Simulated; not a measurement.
# Simulated STM of Pt(110)-(2x1)-Au surface alloy, part 2 of 2

Wanted: filled- and empty-state images of Pt(110)-(2x1)-Au surface alloy.

Plane-wave DFT, r2SCAN, built-in PAW (the session's first sound run).

So far, work function, upper face (eV): step 2 (relaxing the slab) 5.26.

## 3. Images and spectra (continued)

Band density in the cb plane at fractional x = 0.000, with atoms of Pt and Au within 0.2 Å of it.

Values in units of 1e-1 Å⁻³, 8 rows by 16 columns, each cell a mean:
```
0.0 1.1 4.5 1.8 1.4 3.4 0.6 3.7 4.2 0.5 0.0 0.0 0.0 0.0 0.0 0.0
0.0 0.2 0.6 0.2 0.2 0.5 0.1 0.5 0.7 0.1 0.0 0.0 0.0 0.0 0.0 0.0
0.1 0.5 1.7 0.6 0.3 1.3 0.3 0.2 0.8 0.2 0.0 0.0 0.0 0.0 0.0 0.0
0.1 2.3 7.3 3.6 2.3 5.0 1.9 1.0 2.8 0.6 0.0 0.0 0.0 0.0 0.0 0.0
0.1 1.7 5.5 2.6 1.5 3.9 1.3 0.7 2.4 0.5 0.0 0.0 0.0 0.0 0.0 0.0
0.0 0.3 0.7 0.3 0.2 0.6 0.1 0.1 0.3 0.1 0.0 0.0 0.0 0.0 0.0 0.0
0.0 0.4 1.4 0.5 0.4 1.1 0.2 1.2 1.6 0.2 0.0 0.0 0.0 0.0 0.0 0.0
0.0 1.3 5.6 2.2 1.9 4.2 0.8 4.6 5.0 0.6 0.0 0.0 0.0 0.0 0.0 0.0
```
Columns run along c (16.0 Å, from fractional 0.27 to 0.97 of the cell), rows up along b (5.5 Å). Atoms in or near the plane, at fractional coordinates: Pt at (0.37, 0.00), Pt at (0.37, 0.50), Pt at (0.49, 0.00), Pt at (0.50, 0.50), Pt at (0.61, 0.00), Au at (0.62, 0.50).

By hand: a state at energy E under a flat barrier decays with κ = 0.512 √(barrier in eV) Å⁻¹. For the window at +0.1 V the mean barrier is 5.27 − (+0.05) = 5.22 eV, so κ = 1.17 Å⁻¹ for states at the zone centre; the fit gives 1.22 Å⁻¹. It is larger, as for states with momentum along the surface, which decay faster.

Over the biases and setpoints the corrugation runs from 0.085 to 0.52 Å.

## 4. A changed input

A run with a changed input: it repeats the earlier run that gave the images with kpoints.mp_grid.grid from [16, 12, 1] to [4, 3, 1]; its output block differs too.

Contents of input.yaml:

```yaml
crystal:
  lattice:
    - [3.92, 0.0, 0.0]
    - [0.0, 5.5437171645, 0.0]
    - [0.0, 0.0, 22.8437171645]
  atoms:
    - { symbol: Pt, position: [0.0, 0.0, 0.3720935581] }
    - { symbol: Pt, position: [0.0, 0.5, 0.3720935581] }
    - { symbol: Pt, position: [0.5, 0.25, 0.4327636006] }
    - { symbol: Pt, position: [0.5, 0.75, 0.4327636006] }
    - { symbol: Pt, position: [0.0, 0.0, 0.4926292794] }
    - { symbol: Pt, position: [0.0, 0.5, 0.4959699196] }
    - { symbol: Pt, position: [0.5, 0.2514968121, 0.5589684182] }
    - { symbol: Pt, position: [0.5, 0.7485031879, 0.5589684182] }
    - { symbol: Pt, position: [0.0, 0.0, 0.6112022396] }
    - { symbol: Au, position: [0.0, 0.5, 0.622966857] }
kpoints:
  mp_grid: { grid: [4, 3, 1] }
hamiltonian:
  xc: r2scan
scf:
  occupations: { method: fermi_dirac, width: 0.05 }
  convergence: { dr2_threshold: 1.0e-09 }
  n_extra_bands: 22
efield:
  axis: 3
  dipole_correction: true
  ramp_position: 0.97
  ramp_width: 0.06
output:
  band_densities: [{ e_range: [-0.5, 0] }, { e_range: [0, 0.5] }]
  write_potential: true
  write_density: true
  volumetric_format: npy
```

Started as:

```
> dft run input.yaml --threads 4 --pin off --max-ram 12288MiB --backend cpu --events-out ev --progress --plain --runs-dir out
```

It took 39 s on 4 threads of Arm Neoverse V2, shared host; peak memory 2.4 GiB; 2.6 min of CPU time.

| quantity | this run | earlier run | difference |
| --- | --- | --- | --- |
| work function, upper face (eV) | 5.280 | 5.268 | 0.012 |
| work function, lower face (eV) | 5.350 | 5.354 | -0.0042 |
| dipole along the normal (e·Å) | 0.008429 | 0.01039 | -0.0020 |
| decay constant at -0.5 V (Å⁻¹) | 1.251 | 1.250 | 1.1e-4 |
| corrugation at -0.5 V, setpoint from 3 Å (Å) | 0.5833 | 0.4845 | 0.099 |
| decay constant at +0.5 V (Å⁻¹) | 1.219 | 1.222 | -0.0024 |
| corrugation at +0.5 V, setpoint from 3 Å (Å) | 0.3686 | 0.3648 | 0.0038 |

What moves beyond 0.01 in its unit (for the dipole 0.5 % and 5e-5 e·Å, for corrugations under 0.1 Å a tenth of their size): dipole along the normal (-0.00196 e·Å), corrugation at -0.5 V, setpoint from 3 Å (+0.0988 Å) and work function, upper face (+0.0122 eV).

The change shows in the results, which are not taken further.

## 5. A changed input

Another changed input: it repeats the earlier run that gave the images with efield.amplitude to 0.02 and efield.dipole_correction from true to false; its output block differs too.

input.yaml: that of step 4 with these lines changed.

```diff
@@ -17,3 +17,3 @@
 kpoints:
-  mp_grid: { grid: [4, 3, 1] }
+  mp_grid: { grid: [16, 12, 1] }
 hamiltonian:
@@ -26,5 +26,6 @@
   axis: 3
-  dipole_correction: true
+  dipole_correction: false
   ramp_position: 0.97
   ramp_width: 0.06
+  amplitude: 0.02
 output:
```

Elapsed: 6 min, on 4 threads; peak memory 5.4 GiB.

| quantity | this run | earlier run | difference |
| --- | --- | --- | --- |
| dipole along the normal (e·Å) | 0.04848 | 0.01039 | 0.038 |
| decay constant at -0.5 V (Å⁻¹) | 1.264 | 1.250 | 0.014 |
| corrugation at -0.5 V, setpoint from 3 Å (Å) | 0.4837 | 0.4845 | -8.4e-4 |
| decay constant at +0.5 V (Å⁻¹) | 1.235 | 1.222 | 0.014 |
| corrugation at +0.5 V, setpoint from 3 Å (Å) | 0.3651 | 0.3648 | 3.2e-4 |

The applied field differs between the two, so the dipoles differ in any case.

With the dipole correction off, the periodic images add a field of their own to the typed one.

Besides the dipole, what moves beyond 0.01 in its unit (for the dipole 0.5 % and 5e-5 e·Å, for corrugations under 0.1 Å a tenth of their size): decay constant at +0.5 V (+0.0137 Å⁻¹) and decay constant at -0.5 V (+0.0136 Å⁻¹).

These numbers are not those of the isolated slab.

## 6. Summary of results

```json
{
  "work function": "5.27 eV",
  "filled states, sample bias -0.1 V, setpoint the mean density at 3 Å": "corrugation 0.35 Å, highest over Pt",
  "filled states, sample bias -0.1 V, setpoint the mean density at 5 Å": "corrugation 0.085 Å, highest over Au",
  "filled states, sample bias -0.5 V, setpoint the mean density at 3 Å": "corrugation 0.48 Å, highest over Au",
  "filled states, sample bias -0.5 V, setpoint the mean density at 5 Å": "corrugation 0.18 Å, highest over Au",
  "filled states, sample bias -1 V, setpoint the mean density at 3 Å": "corrugation 0.52 Å, highest over Au",
  "filled states, sample bias -1 V, setpoint the mean density at 5 Å": "corrugation 0.20 Å, highest over Au",
  "empty states, sample bias +0.1 V, setpoint the mean density at 3 Å": "corrugation 0.49 Å, highest over Pt",
  "empty states, sample bias +0.1 V, setpoint the mean density at 5 Å": "corrugation 0.16 Å, highest over Pt",
  "empty states, sample bias +0.5 V, setpoint the mean density at 3 Å": "corrugation 0.36 Å, highest over Pt",
  "empty states, sample bias +0.5 V, setpoint the mean density at 5 Å": "corrugation 0.10 Å, highest over Au",
  "empty states, sample bias +1 V, setpoint the mean density at 3 Å": "corrugation 0.34 Å, highest over Pt",
  "empty states, sample bias +1 V, setpoint the mean density at 5 Å": "corrugation 0.11 Å, highest over Pt"
}
```

**Reading.** The bright spots lie over Pt or, by bias and height, over Au in the filled states and over Pt or, by bias and height, over Au in the empty states, with corrugations from 0.085 to 0.52 Å. Between 3 and 5 Å the density falls as exp(−2κz) with κ from 1.20 to 1.28 Å⁻¹, so the current drops by a factor of 11 to 13 per ångström. Windows of 0.1 eV or less hold few states of the mesh, so their images are sensitive to sampling. The Tersoff-Hamann model takes an s-wave tip and leaves out forces between tip and sample. The in-plane cell was held at the value typed in, not relaxed. Spin-orbit coupling is left out, which matters for the bands of elements this heavy.

[Logs are printed without paths, hosts, clocks, repeated set-up lines and the standing remarks that a program may print on its own settings, such as how far it seeks lower states.]

[Hosts, paths, dates, database ids (printed as entryN), source tags and the programs' standing remarks are cut or masked in the printed files.]
